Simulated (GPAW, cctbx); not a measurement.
# MgSe: deformation density and structure factors from DFT

Aim: compute the bonding part of the density of MgSe, find which reflections carry it, and see how it biases an ordinary refinement.

The structure was built from the wurtzite structure type, with a starting volume within about 10 % of a database entry's, and then relaxed; it need not be the stable form. All numbers below are calculated.

## Step 1: Find the equilibrium geometry

The density hangs on the geometry, so cell and atoms are relaxed first, with the symmetry held. The cutoff is set higher than for the density because stress converges slowly with plane waves.

Settings: GPAW 26.7.0, PBE, 570 eV, 4×4×2 k-points (along the axes of the calculation cell), Fermi–Dirac width 0.05 eV, BFGS to 0.03 eV/Å.

```text
cell
1.0
     4.054351766    0.000000000    0.000000000
    -2.027175883    3.511171625    0.000000000
     0.000000000    0.000000000    6.600712141
Mg Se
2 2
Direct
0.333333333 0.666666667 0.000000000
0.666666667 0.333333333 0.500000000
0.333333333 0.666666667 0.377000000
0.666666667 0.333333333 0.877000000
```

```console
$ OMP_NUM_THREADS=1 mpirun -n 4 gpaw python run.py > gpaw.log
```

```text
BFGS:    0      -14.929216        1.242464
BFGS:    1      -14.988103        1.110676
BFGS:    2      -15.242544        0.133570
BFGS:    3      -15.246812        0.025069
cell  4.2475 4.2475 6.8806  90.00 90.00 120.00
volume 107.504 A^3, largest force 0.024 eV/A, largest stress 0.15 GPa
```

The cell moved far, while the k-mesh and basis were chosen for the start, so the final shape may be somewhat biased.

After 3 steps the volume has changed by +14.4 % and the energy by -0.318 eV; the largest stress left is 0.15 GPa. It took 25 s on 4 cores of Arm Neoverse N1 (shared host), peak memory 0.81 GiB.

Relaxed structure: P6_3mc (no. 186), a = 4.2475 Å, b = 4.2475 Å, c = 6.8806 Å, α = 90.00°, β = 90.00°, γ = 120.00°.

```csv
atom,mult.,x,y,z
Se1,2,1/3,2/3,0.3771
Mg1,2,1/3,2/3,0.9999
```

## Step 2: Density and charge transfer

X-rays see the whole electron density, so the PAW density is rebuilt with its core regions. Subtracting spherical free atoms from the same code cancels the cores and leaves the deformation density Δρ, the part due to bonding.

Settings: PBE, 450 eV, 5×5×3 k-points (along the axes of the calculation cell), Fermi–Dirac width 0.05 eV; primitive cell of 4 atoms.

```console
$ OMP_NUM_THREADS=1 mpirun -n 4 gpaw python run.py > gpaw.log
```

```text
|iter:   1|       0s |  -15.723952 | -0.03 |       |
|iter:   2|       0s |  -15.613845 | -1.93 | -1.11 |
|iter:   3|       1s |  -15.197188 | -1.26 | -1.15 |
...
|iter:   7|       3s |  -15.215817c| -6.00 | -3.65 |
|iter:   8|       4s |  -15.215817c| -7.26 | -4.90c|
|iter:   9|       4s |  -15.215817c| -7.99c| -5.33c|
```

```text
grid (42, 42, 70)  electrons 92.000  moved by bonding 0.976 e
deformation density beyond 0.5 A of the nuclei: max 0.106, min -0.058 e/A^3
atom        x       y       z   Voronoi charge  moment
Se1    0.3333  0.6667  0.3771     -0.349       0.00
Se2    0.6667  0.3333  0.8771     -0.349       0.00
Mg3    0.3333  0.6667  0.9999      0.349       0.00
Mg4    0.6667  0.3333  0.4999      0.349       0.00
mean inner potential of superposed free atoms 10.874 V
total magnetic moment 0.000 muB
```

Deformation density in a plane through the shortest contact of the Se atom at the origin, in 0.01 e/Å³ (clipped at ±99); x from -1.6 to 4.2 Å, y from 2.4 down to -2.4 Å:

```text
 -1   .   .   .  -5  -4  -3  -1  -1  -1  -1  -1  -1  -1  -1  -2
 -3   0   .  -1  -4  -3  -2  -1  -1  -1  -1  -1  -1  -1  -1  -1
 -3  -4  -1   1   2   1   0  -1  -1  -2  -2  -2  -1  -1  -1  -1
 -2   0   4   8   8   4   2   1  -1  -3  -4  -4  -3  -2  -1  -1
  0   2   6   9   7   3   4   3   0  -4  -6  -5  -4  -3  -2  -1
  0   1   2   0   .  -2   5   7   3  -3   0   .  -1  -5  -4  -2
  0   1  -1   .   .   .   5  10   5  -1   .   .   .  -5  -4  -3
  0   1   2  -2   .  -3   4   7   3  -3   0   .  -1  -4  -3  -2
  0   1   3   3   0   0   2   3   0  -3  -4  -2   0   1   0   0
 -1   0   2   2   1   1   1   0  -1  -2  -1   4   8   7   4   2
 -1  -1   0   0   0   0   0  -1  -1   0   2   6  10   7   4   4
 -1  -1  -1  -1  -1  -1  -1  -1  -1   0   1   3   1   .  -2   5
  0  -1  -1  -1  -1  -1  -1  -1   0   0   1  -1   .   .   .   5
```

Atoms in or within 0.15 Å of the plane: Se (3.5, -2.4), Se (0.0, 0.0), Mg (2.6, 0.0), Mg (-0.9, 2.4) Å. Dots mark points within about 0.45 Å of a nucleus; large values next to them are atomic features.

Se gains most (-0.35 e) and Mg loses most (+0.35 e), as electronegativity suggests. Such charges fall far short of formal ones, since overlapping free atoms already put density on their neighbours. Along the shortest contact from the Se atom at the map's origin, Se–Mg at 2.59 Å, Δρ is +0.08 e/Å³ at the midpoint and highest, +0.10, 1.03 Å from Se (points within 0.5 Å of a nucleus left out): a modest build-up. Point values carry grid noise of about 0.01 e/Å³. The run needed 9 iterations, 11 s.

## Step 3: From the density to structure factors

The Fourier components of Δρ, added to those of the free atoms, give the static X-ray structure factors; the Mott–Bethe relation turns them into the Fourier components V of the potential that fast electrons feel.

```text
static structure factors of the conventional cell: F in electrons, V (Mott-Bethe) in volts
   h  k  l      d  |F| table  |F| free   |F| DFT   change   |V| free  |V| DFT  change %
   1  0  0  3.6784    39.577    39.611    39.840    0.229     3.686    3.554     -3.6
   0  0  2  3.4403    62.327    62.364    62.810    0.446     5.295    5.096     -3.8
   1  0  1  3.2440    40.134    40.147    40.538    0.391     2.828    2.676     -5.4
   1  0  2  2.5126    28.610    28.625    28.649    0.024     2.097    2.090     -0.3
   1  1  0  2.1237    67.615    67.581    67.460   -0.120     4.696    4.719      0.5
   1  0  3  1.9462    53.228    53.178    53.015   -0.163     3.454    3.480      0.8
   2  0  0  1.8392    32.033    31.989    31.695   -0.293     2.021    2.063      2.1
   1  1  2  1.8072    50.974    50.917    50.679   -0.238     3.048    3.081      1.1
   2  0  1  1.7768    33.200    33.183    33.124   -0.058     1.778    1.783      0.3
   0  0  4  1.7202    32.115    32.112    31.924   -0.188     1.507    1.531      1.6
   2  0  2  1.6220    24.370    24.327    24.104   -0.223     1.355    1.380      1.9
   1  0  4  1.5582    15.473    15.462    15.390   -0.071     0.680    0.687      1.1
   2  0  3  1.4348    46.598    46.486    46.485   -0.001     2.465    2.465     -0.0
   2  1  0  1.3903    28.169    28.098    28.161    0.063     1.475    1.470     -0.4
```

The largest X-ray change is +0.45 e on 002, 0.7 % of |F|. For electrons V goes as (Z − F)/g², so a change of F counts against Z − F, which is small at low angle and wherever the atoms' terms cancel: |V| of 101 moves by -5.4 % (2.83 to 2.68 V) against +1.0 % in |F|. The last three rows change by 0.07 e or less, against 0.45 e at the top: the effect is concentrated at low angle. The tabulated Hartree–Fock atoms differ from the free DFT atoms by up to 0.11 e, so the choice of reference atom matters too.

## Step 4: The functional ladder

The same geometry is run with other functionals, to see whether the bonding signal is larger than the spread between approximations. Free atoms are LDA for LDA and PBE otherwise. Any other changed setting is in the row's label.

```csv
run,ΔF 002 (e),ΔF 101 (e),ΔF 200 (e),q(Se) (e),moved (e),time
PBE,+0.446,+0.391,-0.293,-0.349,0.976,11 s
LDA,+0.411,+0.371,-0.285,-0.332,0.921,10 s
RPBE,+0.469,+0.410,-0.296,-0.370,1.045,11 s
```

At the base's settings ΔF(002) spans +0.411 to +0.469 e, a spread of 13 % of the PBE value; over the three listed reflections the spread is at most 13 %, so sign and size hold across the functionals. Times are from shared hosts.

## Step 5: Refining ordinary atoms against data with bonding

Routine crystallography fits spherical atoms. To see the bias, intensities are simulated from tabulated atoms plus the DFT change ΔF, so that bonding alone can misfit (3354 reflections of the full sphere, merged to the counts below, to 0.5 Å, 1 % proportional noise plus counting noise, assumed isotropic U as listed, Δρ smeared by the mean U) and refined with cctbx over different ranges.

```
                    range  data      R1  GooF  U Se1 (true 0.0052)  U Mg1 (true 0.0072)  largest shift (Å)  Δρ max, min (e/Å³)
                 all data   384  0.0033  1.05               0.0052               0.0072             0.0000         0.14, -0.10
 low resolution, d > 0.84    91  0.0034  1.37               0.0052               0.0071             0.0001         0.08, -0.07
     high order, d < 0.75   256  0.0034  0.92               0.0052               0.0072             0.0001         0.07, -0.08
occupancies free, d > 0.7   152  0.0032  1.23               0.0052               0.0072             0.0003         0.09, -0.08
```

With all data GooF is 1.05, diluted by the many high-angle data; the misfit shows at low resolution; the top residual peak lies 1.13 Å from Mg and 1.47 Å from Se, between them. No U is off by more than 3 s.u. at low resolution. With Se1 held at 1 and the scale free, the other occupancies refine to Mg1 1.000(0.003), within three s.u. of full.

## Step 6: Answer

Bonding moves 0.98 e in the primitive cell of MgSe and changes the structure factors of the conventional cell in the table above by at most 0.45 e (002, 0.7 %), and among reflections above 2 % of the strongest by up to 1.0 % (101). The shortest bond, Se–Mg, has Δρ = +0.08 e/Å³ at its midpoint. At the base's settings ΔF(002) spans +0.411 to +0.469 e, a spread of 13 % of the PBE value; over the three listed reflections the spread is at most 13 %, so sign and size hold across the functionals. With all data GooF is 1.05, diluted by the many high-angle data. Limits: static density, frozen cores, no spin–orbit coupling.

[Outputs are excerpts: Python notices, other lines and further rows are left out; steps that failed or that the build refused (PBEsol, TPSS) are not shown.]

[Logs are printed without paths, hosts, clocks, repeated set-up lines and the standing remarks that a program may print on its own settings, such as how far it seeks lower states.]
